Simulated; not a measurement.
**InSe (R3m): a band-gap study from r2SCAN to G0W0 at the band limit**

Wanted: the gap of InSe (R3m) by functionals, hybrids and G0W0, carried to the basis limit, with what remains uncertain.

Program: an electronic-structure code. Level of theory: density functionals, hybrids, G0W0, plane waves, PAW. Results are calculated unless marked as measured.

The database entry behind the starting cell differs from later determinations by our own check (c about 1.5 % long), so it need not match the best structure at ambient conditions.

## (1) Set-up

It takes space group R3m (No. 160, trigonal). The conventional cell has a = 4.000 Å, b = 4.000 Å, c = 25.320 Å, α = 90.00°, β = 90.00°, γ = 120.00°. In has 3 Se at 2.64 Å and 1 In at 2.82 Å nearest. Nearest to In lie 3 Se at 2.63 Å and 1 In at 2.82 Å. Se has 3 In at 2.64 Å nearest. Nearest to Se lie 3 In at 2.63 Å. Farther neighbours and most contacts between anions are not listed.

The cell and positions come from the Crystallography Open Database and are kept as given unless a step says otherwise. The default PAW set here is soft_2. Its files were made with PBE.

## (2) r2SCAN bands

Levels along a band path, at the cheap level, show where the edges lie and whether the meshes to come will hold them.

This step: DFT, r2SCAN, plane waves, PAW.

input.yaml

```yaml
crystal:
  lattice:
    - [2.0, 1.1547005384, 8.44]
    - [-2.0, 1.1547005384, 8.44]
    - [0.0, -2.3094010768, 8.44]
  atoms:
    - { symbol: In, position: [0.0, 0.0, 0.0] }
    - { symbol: In, position: [0.1114, 0.1114, 0.1114] }
    - { symbol: Se, position: [0.6165, 0.6165, 0.6165] }
    - { symbol: Se, position: [0.8281, 0.8281, 0.8281] }
kpoints:
  mp_grid: { grid: [6, 6, 6] }
  band_path:
    path:
      - [[0.0, 0.0, 0.0], [-0.5, -0.5, -0.5], [-0.5, -0.17914517, -0.82085483]]
      - [[-0.17914517, 0.17914517, -0.5], [0.0, 0.0, -0.5], [0.0, 0.0, 0.0], [0.0, 0.33957259, -0.33957259]]
      - [[-0.33957259, 0.0, -0.66042741], [-0.5, 0.0, -0.5], [0.0, 0.0, 0.0]]
    npoints: 10
hamiltonian:
  xc: r2scan
scf:
  occupations: { method: fermi_dirac, width: 0.02 }
  n_extra_bands: 5
output:
  eigenvalues: true
  write_density: true
  write_potential: true
  elf: true
  volumetric_format: npy
```

The run is started by

```
$ dft run input.yaml --threads 3 --pin off --max-ram 92160MiB --backend cuda --events-out ev --progress --plain --runs-dir out --devices 1 --max-vram 13GiB  # rebuilt from the run's record
```

Numbers of over 12 decimals in the logs are rounded to 6 here.

Log:

```text
basis.fft_grid_basis auto: the FFT boxes are laid along the combinations [[1, -1, 0], [0, 1, 0], [0, -1, 1]] of the cell's own vectors, 4.000, 8.750 and 4.000 Å long. The dense box has 30×64×30 points. Along the cell's own vectors, as sized, it would have 64×64×64, 4.55 times as many. Of the 6 symmetry operations that the crystal satisfies within crystal.symmetry.tolerance (time reversal apart; of a slab, those that  [...]
scf.n_extra_bands = 5 over 29 filled bands (N_el = 58.0): the run solves 34 bands
GPUs: using 1 of 1 available (devices: 1).
Engine: dft, x86_64-unknown-linux-gnu
Pseudopotentials: kind: paw
Pseudopotential: In, paw, valence charge 13, recommended cutoff 500 eV (meta_gga), In.paw
Pseudopotential: Se, paw, valence charge 16, recommended cutoff 500 eV (meta_gga), Se.paw
Functional definition: r2SCAN
  parameter k0 = 0.174
  parameter k1 = 0.065
  parameter a1 = 4.9479
  exchange = r2scan_x(k0 = k0, k1 = k1, a1 = a1)
  correlation = r2scan_c
device memory: the entry about to start is reckoned to put 2.7 GiB on a device that reports 34.6 GiB free (of which the cap on the GPU budget leaves the run 13.0 GiB)
GPU FFT provider: cuFFT
GPU libraries: cuBLAS 13.8.2, cuFFT 12.4.0, cuSOLVER 12.3.4
Crystal: 4 atoms, lattice volume = 116.948 Å³
Basis set: ecut = 500 eV, 2965 PW (Γ), FFT grids on a1−a2, a2, −a2+a3, exchange–correlation on 120×256×120 points (64 copies of the dense FFT grid, shifted against one another)
Bands: 34, of which v1, the nominal top of the filled ones, is band 29 counted from 1 (28 counted from 0)
Symmetry: 6 space group operations
Space group: R3m (ITA 160), of the structure as read, at distance tolerance 4.9e-5 Å
k-points: 32 of 216 (time reversal used)
Non-local potential: In, projectors of the file, l = 0: 2, l = 1: 2, l = 2: 2, l = 3: 2
Non-local potential: Se, projectors of the file, l = 0: 2, l = 1: 2, l = 2: 3, l = 3: 1
PAW form: soft (Blöchl's): semilocal exchange-correlation on the pseudo side does not see the compensation charge
PAW frozen core: In, regenerated for the run's functional (the file was generated under x = pbe(κ = 0.804, μ = 0.219515), c = pbe(β = 0.066725))
PAW frozen core: Se, regenerated for the run's functional (the file was generated under x = pbe(κ = 0.804, μ = 0.219515), c = pbe(β = 0.066725))
PAW one-centre angular grid: In, 590 points (default); XC on 289 of its mesh's 2783 points in the sphere
PAW one-centre angular grid: Se, 590 points (default); XC on 160 Gauss nodes
Initial density: superposition of atomic densities (neutral atoms: chi_scale 0, normalization atom), corrected by the library's trained network
Initial wavefunctions: pseudopotential atomic-orbital guess
GPU buffer pool allocated for 57600 grid points (all kernels)
GPU transforms: local potential and band sums: pruned to the plane-wave sphere, on 30×64×30
Functional: x = r2scan, c = r2scan; τ floored in thin density (d = 2e-4 eV/Å³)
SCF iter   1: F=—  HF=-22182.573568 eV  |F-HF|=—  |Δ(HF+E_count)|=         —  Δρ=5.84e-3  dr2=3.03e-2  dr2_τ=1.59e-2  ethr=1.77e-3  ⟨swp⟩=7.1  Hψ=4961  notcnv=0
preconditioner: auto → Resta (q_TF=auto, 2.427 Å⁻¹)  ε∞=3.2  [insulator: Δε(μ)=0.846 eV  Ē_g=14.315 eV  σ=0.020 eV  W_gap=1.00  n_scr=30 (ndim 8)  ℏωp=21.2 eV  f_vac=0.086  D(μ)=0.00/eV (n_scr^D=0)  ε∞_Penn≈3.2]
SCF iter   2: F=—  HF=-22182.587753 eV  |F-HF|=—  |Δ(HF+E_count)|=   1.42e-2  Δρ=2.57e-3  dr2=5.53e-3  dr2_τ=2.02e-4  ethr=5.22e-5  ⟨swp⟩=3.1  Hψ=2275  notcnv=0
SCF iter   3: F=—  HF=-22182.587977 eV  |F-HF|=—  |Δ(HF+E_count)|=   2.25e-4  Δρ=6.32e-4  dr2=4.33e-4  dr2_τ=1.45e-5  ethr=9.53e-6  ⟨swp⟩=2.0  Hψ=1856  notcnv=0
SCF iter   4: F=—  HF=-22182.588137 eV  |F-HF|=—  |Δ(HF+E_count)|=   1.60e-4  Δρ=1.85e-4  dr2=4.38e-5  dr2_τ=1.53e-6  ethr=7.46e-7  ⟨swp⟩=2.0  Hψ=1978  notcnv=0
SCF iter   5: F=—  HF=-22182.588157 eV  |F-HF|=—  |Δ(HF+E_count)|=   2.01e-5  Δρ=5.26e-5  dr2=5.43e-6  dr2_τ=1.14e-7  ethr=7.54e-8  ⟨swp⟩=2.0  Hψ=1956  notcnv=0
SCF iter   6: F=—  HF=-22182.588158 eV  |F-HF|=—  |Δ(HF+E_count)|=   1.69e-6  Δρ=1.71e-5  dr2=7.04e-7  dr2_τ=1.49e-8  ethr=9.36e-9  ⟨swp⟩=2.0  Hψ=1312  notcnv=0
SCF iter   7: F=-22182.588159 eV  HF=-22182.588159 eV  |F-HF|=2.01e-8  |Δ(HF+E_count)|=   2.80e-7  Δρ=4.93e-6  dr2=3.80e-8  dr2_τ=3.11e-9  ethr=1.72e-10  ⟨swp⟩=4.1  Hψ=3272  notcnv=0
SCF 1 converged in 7 iterations: F = -22182.588159 eV  dr2 = 3.80e-8
[...]
device memory: the entry about to start is reckoned to put 2.3 GiB on a device that reports 31.5 GiB free (of which the cap on the GPU budget leaves the run 13.0 GiB)
NSCF: frozen V_eff on 73 k-points
SCF converged after 7 iterations
Free energy (F): -22182.588159 eV
Harris-Foulkes:  -22182.588159 eV  (|F-HF|=2.01e-8)
Internal energy: -22182.588159 eV  (E = F + TS)
E sigma→0 (E₀):  -22182.588159 eV
Fermi energy:    7.483713 eV
--- Per-component energies (eV) ---
  E_band       = -954.988851
  E_kinetic    = 723.359166
  E_local      = -7923.649321  (includes V_loc(G=0)·N_el)
  E_nonlocal   = -454.860343
  E_hartree    = 3656.146385
  E_xc         = -598.072547
  E_vxc        = -424.260801  (∫ρ·V_xc dr)
  E_paw        = -12219.708830  (= ΣΔE_a)
  E_vpaw       = -213.019458  (= ΣTr[D̂ρ^β])
  E_aug_tail   = -0.000403  (compensation charges beyond the density's cutoff)
  E_vtau       = 25.152276  (kinetic-family band-sum trace: ∫τ·v_τ [+ j·A + Jᵃ·Aᵃ] dr)
  E_ewald      = -5364.203816
  E_core_change = -1.598449  (= ΣΔE_core)
  E_smearing   = -0.000000  (= −TS)
  E_closure    = -0.000000  (closes the sum)
  Σ components = -22182.588159   (vs F -22182.588159, Δ=0.00e0)
--- Band table (eV; the first three rows and the last of 32) ---
  k-point 0: bands = [... 25 lower, 5.6815, 5.6815, 5.7746, 5.7746, 9.1061, 9.6370, 11.7993, 11.7993, ... 1 higher]
  k-point 1: bands = [... 25 lower, 5.1352, 5.3546, 5.4886, 5.9777, 9.5446, 10.1889, 11.2051, 12.0308, ... 1 higher]
  k-point 2: bands = [... 25 lower, 4.8392, 4.8743, 4.9640, 5.8225, 8.8927, 9.4367, 11.2040, 11.6920, ... 1 higher]
  k-point 31: bands = [... 25 lower, 5.6113, 5.8510, 5.8510, 7.0503, 7.9172, 9.6821, 11.7170, 11.7170, ... 1 higher]
```

The job ended after 6.8 s (1 × NVIDIA H100 80GB HBM3 (shared by 6 runs) with 3 threads of AMD EPYC 7R13 (Zen 3), shared host; peak memory 1.1 GiB; 7.6 s of CPU time).

This step gave:

```
filled bands         : 29
gap                  : 0.8669 eV
valence top at       : T
conduction bottom at : T
least direct gap     : 0.8669 eV
```

The gap is direct, at (-0.500, -0.500, -0.500).

The electronic bands at the labelled points (eV, zero at the top of the highest nominally filled band):

| point | band 26 | band 27 | band 28 | band 29 | band 30 | band 31 | band 32 | band 33 |
| --- | --- | --- | --- | --- | --- | --- | --- | --- |
| Γ | -1.37 | -1.37 | -1.28 | -1.28 | 2.06 | 2.59 | 4.75 | 4.75 |
| halfway | -1.41 | -1.23 | -1.23 | -0.83 | 1.58 | 2.62 | 4.71 | 4.71 |
| T | -1.44 | -1.20 | -1.20 | 0.00 | 0.87 | 2.63 | 4.67 | 4.67 |
| halfway | -2.99 | -2.50 | -2.16 | -0.69 | 2.75 | 3.03 | 4.44 | 4.85 |
| H2 | -3.77 | -2.60 | -2.31 | -1.81 | 1.96 | 2.78 | 3.71 | 4.79 |
| jump to H0 | -3.77 | -2.60 | -2.31 | -1.81 | 1.96 | 2.78 | 3.71 | 4.79 |
| halfway | -3.40 | -3.00 | -2.18 | -1.60 | 2.17 | 2.65 | 3.75 | 4.72 |
| L | -2.43 | -2.43 | -2.33 | -1.72 | 1.50 | 2.30 | 4.01 | 4.37 |
| halfway | -2.10 | -1.97 | -1.83 | -1.03 | 2.36 | 2.55 | 4.46 | 4.68 |
| Γ | -1.37 | -1.37 | -1.28 | -1.28 | 2.06 | 2.59 | 4.75 | 4.75 |
| halfway | -2.48 | -2.44 | -1.91 | -1.01 | 2.53 | 2.83 | 3.91 | 4.98 |
| S0 | -3.79 | -2.64 | -2.29 | -1.78 | 2.00 | 2.70 | 3.74 | 4.76 |
| jump to S2 | -3.79 | -2.64 | -2.29 | -1.78 | 2.00 | 2.70 | 3.74 | 4.76 |
| halfway | -2.99 | -2.67 | -2.55 | -1.63 | 2.00 | 2.38 | 4.05 | 4.58 |
| F | -2.72 | -2.59 | -2.14 | -1.55 | 1.51 | 2.26 | 3.67 | 3.99 |
| halfway | -2.26 | -2.06 | -1.73 | -0.82 | 2.18 | 2.55 | 4.52 | 4.78 |
| Γ | -1.37 | -1.37 | -1.28 | -1.28 | 2.06 | 2.59 | 4.75 | 4.75 |

Electrostatic potential energy in the ac plane of the conventional cell at fractional y = 0.000, with atoms of In and Se within 0.2 Å of it. With pseudopotentials it is smooth inside the atoms' cores, unlike the true potential.

Values in eV, 24 rows by 14 columns, each cell a mean:
```
-21 -19 -13  -1   6   9  10  10  10   8   4  -6 -16 -20
 -4  -2   2   6   9  10  10  10  10   9   8   5   0  -3
-28 -28 -24  -8   4   8   9  10   9   7   0 -16 -27 -28
-10  -8  -2   4   7   7   7   7   7   7   6   2  -5  -9
 11  11  11  11  11  10   9   9  10  10  11  11  11  11
 12  12  12  12  12  11  11  11  11  12  12  12  12  12
 11  11  11  10   9   8   7   6   7   9  10  11  11  11
 10  10  10   9   7   5   4   3   4   6   8   9  10  10
 10  10  10   9   8   7   6   6   6   7   9   9  10  10
 10  10  10  10   9   9   9   8   9   9  10  10  10  10
 10  10  10   9   7   5   4   3   4   6   8   9  10  10
 11  11  10  10   8   6   5   4   6   7   9  10  11  11
 12  12  12  11  11  10   9   9  10  10  11  11  12  12
  5   6   9  11  11  12  12  12  12  12  11  10   8   6
 -2  -5 -10  -3   7  10  10  10  10   9   4  -8  -9  -4
 -4  -4  -2   4   7   6   5   4   5   6   6   2  -3  -4
 11  10  10   9   8   7   6   5   6   7   9  10  10  11
 11  11  11  10  10   9   8   8   9   9  10  10  11  11
  6   7   8   8   7   5   3   3   4   6   8   8   8   6
 -4  -6 -10  -3   6   8   8   8   8   7   4  -7  -9  -5
 -3  -4  -2   5   9  11  11  11  11  11   8   1  -3  -3
 11  11  11  12  12  12  11  11  11  12  12  12  11  11
  6   7   8   9   9   8   7   7   8   9   9   9   8   7
-25 -24 -18  -4   5   7   8   8   8   7   2 -11 -21 -25
```
Columns run along a (4.0 Å; values clipped at the 3rd and 97th percentile), rows up along c (25.3 Å), edges of the conventional cell, whose origin can differ from the input's. Atoms in or near the plane, at fractional coordinates: In at (0.00, 0.00), In at (0.00, 0.89), Se at (0.00, 0.38), Se at (0.00, 0.17).

Valence density in the ac plane of the conventional cell at fractional y = 0.000, with atoms of In and Se within 0.2 Å of it. It is the smooth field of the valence electrons, not physical close to the nuclei.

Ten steps, logarithmic in the rise over the least value, from '_' (0 e/Å³) to '@' (21 e/Å³), each cell a mean:
```
**++==::..__________..--==**
--::::..______________..::--
%%##++::..________....--**##
==--::..................--==
____________......__________
____________________________
________............________
________....::::......______
____________......__________
____________________________
__________..........________
________....::::::....______
____________......__________
::....________________......
@@%%++::..________..::--**@@
**==--::..............::--++
____________......__________
____________________________
............................
@@%%++::....____....::--**@@
**++--....__________..::==**
____________________________
________..............______
##**==::..............--++##
```
Columns run along a (4.0 Å), rows up along c (25.3 Å), edges of the conventional cell, whose origin can differ from the input's. Atoms in or near the plane, at fractional coordinates: In at (0.00, 0.00), In at (0.00, 0.89), Se at (0.00, 0.38), Se at (0.00, 0.17).

## (3) LDA

Another semilocal functional, at almost no cost, to see the spread among them.

This step: DFT, LDA, plane waves, PAW.

input.yaml, the sections that differ from step 2:

```yaml
kpoints:
  mp_grid: { grid: [6, 6, 6] }
  band_path:
    path:
      - [0.0, 0.0, 0.0]
      - [-0.5, -0.5, -0.5]
      - [-0.5, -0.17914517, -0.82085483]
      - [-0.17914517, 0.17914517, -0.5]
      - [0.0, 0.0, -0.5]
      - [0.0, 0.33957259, -0.33957259]
      - [-0.33957259, 0.0, -0.66042741]
      - [-0.5, 0.0, -0.5]
    npoints: 1
hamiltonian:
  xc: lda
scf:
  occupations: { method: fixed }
  n_extra_bands: 5
# crystal, output: as in step 2
```

Log:

```text
[...]
GPUs: using 1 of 1 available (devices: 1).
[...]
GPU FFT provider: cuFFT
GPU libraries: cuBLAS 13.8.2, cuFFT 12.4.0, cuSOLVER 12.3.4
Crystal: 4 atoms, lattice volume = 116.948 Å³
Basis set: ecut = 420 eV, 2309 PW (Γ), FFT grids on a1−a2, a2, −a2+a3
Bands: 34, of which v1, the nominal top of the filled ones, is band 29 counted from 1 (28 counted from 0)
Symmetry: 6 space group operations
[...]
--- Band table (eV; the first three rows and the last of 32) ---
  k-point 0: bands = [... 25 lower, 5.6681, 5.6681, 5.7617, 5.7617, 8.5235, 8.8824, 11.2794, 11.2794, ... 1 higher]
  k-point 1: bands = [... 25 lower, 5.1120, 5.3415, 5.4778, 5.8908, 8.9718, 9.5813, 10.5748, 11.3990, ... 1 higher]
  k-point 2: bands = [... 25 lower, 4.8317, 4.8330, 4.9596, 5.7494, 8.3866, 8.8685, 10.6101, 11.0949, ... 1 higher]
  k-point 31: bands = [... 25 lower, 5.5986, 5.8380, 5.8380, 6.9643, 7.1795, 8.9561, 11.1945, 11.1945, ... 1 higher]
[key lines of the parts left out:]
SCF converged after 7 iterations
Free energy (F): -21682.714620 eV
Fermi energy:    6.964270 eV
```

Wall time 7.4 s (1 × NVIDIA H100 80GB HBM3 (shared by 6 runs) with 3 threads); peak memory 0.97 GiB.

Numbers from this step:

| Property | Result |
| --- | --- |
| gap | 0.2153 eV |
| valence top at | T |
| conduction bottom at | T |
| least direct gap | 0.2153 eV |

The gap stands −0.65 eV against r2SCAN.

## (4) r2SCAN+SOC

Spin-orbit coupling can split or shift the edges; a non-collinear run measures by how much.

This step: DFT, r2SCAN with spin-orbit coupling, plane waves, PAW.

input.yaml: that of step 3 with these lines changed.

```diff
@@ -24,11 +24,10 @@
 hamiltonian:
-  xc: lda
+  xc: r2scan
 scf:
-  occupations: { method: fixed }
-  n_extra_bands: 5
+  occupations: { method: fermi_dirac, width: 0.02 }
+  n_extra_bands: 10
+magnetization:
+  noncollinear: true
+  spin_orbit: true
 output:
   eigenvalues: true
-  write_density: true
-  write_potential: true
-  elf: true
-  volumetric_format: npy
```

Log:

```text
[...]
GPUs: using 1 of 1 available (devices: 1).
[...]
non-collinear run that drives no moment, with spin-orbit: no starting moment large enough to seed its density (crystal.atoms[].spin), no starting occupations that ask for one, no magnetisation constraint and no magnetic field, so the semilocal B_xc is pinned to zero
[...]
GPU FFT provider: cuFFT
[...]
k-point 0: bands = [... 54 lower, 5.8162, 5.8162, 5.9129, 5.9129, 9.1057, 9.1057, 9.6235, 9.6235, ... 6 higher]
  k-point 1: bands = [... 54 lower, 5.4977, 5.5081, 5.9961, 6.0006, 9.5411, 9.5458, 10.1681, 10.1778, ... 6 higher]
  k-point 2: bands = [... 54 lower, 5.0075, 5.0166, 5.8242, 5.8362, 8.8797, 8.8978, 9.4261, 9.4477, ... 6 higher]
  k-point 31: bands = [... 54 lower, 5.9888, 5.9888, 7.0748, 7.0748, 7.9198, 7.9198, 9.6702, 9.6702, ... 6 higher]
[key lines of the parts left out:]
SCF converged after 10 iterations
Magnetization: |M| = 0.0000 μB,  M = (+0.0000, +0.0000, +0.0000) μB
Free energy (F): -22156.779341 eV
Fermi energy:    7.497336 eV
```

Wall time 14 s (1 × NVIDIA H100 80GB HBM3 (shared by 6 runs) with 3 threads); peak memory 1.2 GiB.

Numbers from this step:

| Property | Result |
| --- | --- |
| gap | 0.8450 eV |
| valence top at | T |
| conduction bottom at | T |
| least direct gap | 0.8450 eV |

The gap stands −0.02 eV against r2SCAN.

## (5) HSE06

HSE06 mixes in a quarter of exact exchange at short range. Exchange couples all pairs of k points, which makes a full band path dear, so levels are read on the mesh and at chosen points.

This step: DFT, HSE06, plane waves, PAW.

input.yaml: that of step 4 with these lines changed.

```diff
@@ -11,3 +11,3 @@
 kpoints:
-  mp_grid: { grid: [6, 6, 6] }
+  mp_grid: { grid: [4, 4, 4] }
   band_path:
@@ -24,9 +24,6 @@
 hamiltonian:
-  xc: r2scan
+  xc: hse06
 scf:
-  occupations: { method: fermi_dirac, width: 0.02 }
-  n_extra_bands: 10
-magnetization:
-  noncollinear: true
-  spin_orbit: true
+  occupations: { method: fixed }
+  n_extra_bands: 5
 output:
```

Log:

```text
[...]
GPUs: using 1 of 1 available (devices: 1).
[...]
davidson cushion auto → on  (no smearing: the cushion is to keep the highest requested band from converging to the state above it; pin scf.eigensolver.cushion to override)
[...]
GPU FFT provider: cuFFT
GPU libraries: cuBLAS 13.8.2, cuFFT 12.4.0, cuSOLVER 12.3.4
Crystal: 4 atoms, lattice volume = 116.948 Å³
Basis set: ecut = 420 eV, 2309 PW (Γ), FFT grids on a1−a3, a2−a3, a3
[...]
Fermi energy:    6.872648 eV
[...]
--- Band table (eV; the first three rows and the last of 13) ---
  k-point 0: bands = [... 25 lower, 5.4224, 5.4224, 5.5209, 5.5209, 9.3239, 9.7482, 12.1149, 12.1149, ... 1 higher]
  k-point 1: bands = [... 25 lower, 4.6286, 4.7824, 4.9306, 5.7940, 9.5908, 9.8549, 11.6973, 11.9670, ... 1 higher]
  k-point 2: bands = [... 25 lower, 4.2761, 4.2931, 4.4073, 5.0859, 8.6823, 9.5948, 11.2506, 11.6105, ... 1 higher]
  k-point 12: bands = [... 25 lower, 5.3483, 5.6014, 5.6014, 6.8726, 8.0561, 9.8311, 12.0237, 12.0237, ... 1 higher]
[key lines of the parts left out:]
Free energy (F): -22146.860704 eV
```

Run time: 23 s. Hardware: 1 × NVIDIA H100 80GB HBM3 (shared by 6 runs) with 3 threads; peak memory 1.6 GiB.

Numbers from this step:

```yaml
gap: 1.183 eV
valence_top_at: T
conduction_bottom_at: T
least_direct_gap: 1.183 eV
```

The gap stands +0.32 eV against r2SCAN.

## (6) PBE0

PBE0 differs from HSE06 by long-range exchange, so the pair shows what that tail is worth.

This step: DFT, PBE0, plane waves, PAW.

input.yaml: that of step 5 with these lines changed.

```diff
@@ -24,3 +24,3 @@
 hamiltonian:
-  xc: hse06
+  xc: pbe0
 scf:
```

Log:

```text
[...]
GPUs: using 1 of 1 available (devices: 1).
[...]
GPU FFT provider: cuFFT
GPU libraries: cuBLAS 13.8.2, cuFFT 12.4.0, cuSOLVER 12.3.4
Crystal: 4 atoms, lattice volume = 116.948 Å³
Basis set: ecut = 420 eV, 2309 PW (Γ), FFT grids on a1−a3, a2−a3, a3
Bands: 34, of which v1, the nominal top of the filled ones, is band 29 counted from 1 (28 counted from 0)
Symmetry: 6 space group operations
[...]
k-points: 13 of 64 (time reversal used)
[...]
Fermi energy:    6.554882 eV
[...]
--- Band table (eV; the first three rows and the last of 13) ---
  k-point 0: bands = [... 25 lower, 5.0602, 5.0602, 5.1594, 5.1594, 9.6604, 10.0745, 12.4772, 12.4772, ... 1 higher]
  k-point 1: bands = [... 25 lower, 4.2558, 4.4128, 4.5634, 5.4368, 9.9158, 10.1975, 12.0452, 12.3254, ... 1 higher]
  k-point 2: bands = [... 25 lower, 3.8916, 3.9153, 4.0305, 4.7211, 8.9951, 9.9391, 11.5985, 11.9618, ... 1 higher]
  k-point 12: bands = [... 25 lower, 4.9840, 5.2427, 5.2427, 6.5549, 8.3342, 10.1647, 12.3821, 12.3821, ... 1 higher]
[key lines of the parts left out:]
Free energy (F): -22145.326418 eV
```

It took 26 s on 1 × NVIDIA H100 80GB HBM3 (shared by 6 runs) with 3 threads; peak memory 1.6 GiB.

Numbers from this step:

```yaml
gap: 1.779 eV
valence_top_at: T
conduction_bottom_at: T
least_direct_gap: 1.779 eV
```

The gap stands +0.91 eV against r2SCAN.

(Continued in part 2 of 3.)

[Paths, hosts, dates, memory and timing lines, banners, echoed tables and standing remarks are left out of the program output.]

[Logs are printed without paths, hosts, clocks, repeated set-up lines and the standing remarks that a program may print on its own settings, such as how far it seeks lower states.]

[Runs of the session that timed out or met a known fault of the program may be left out.]

[Cells called generated may have been cut or substituted from an entry of the Crystallography Open Database or the Materials Project.]

[Hosts, paths, dates, database ids (printed as entryN), source tags and the programs' standing remarks are cut or masked in the printed files.]
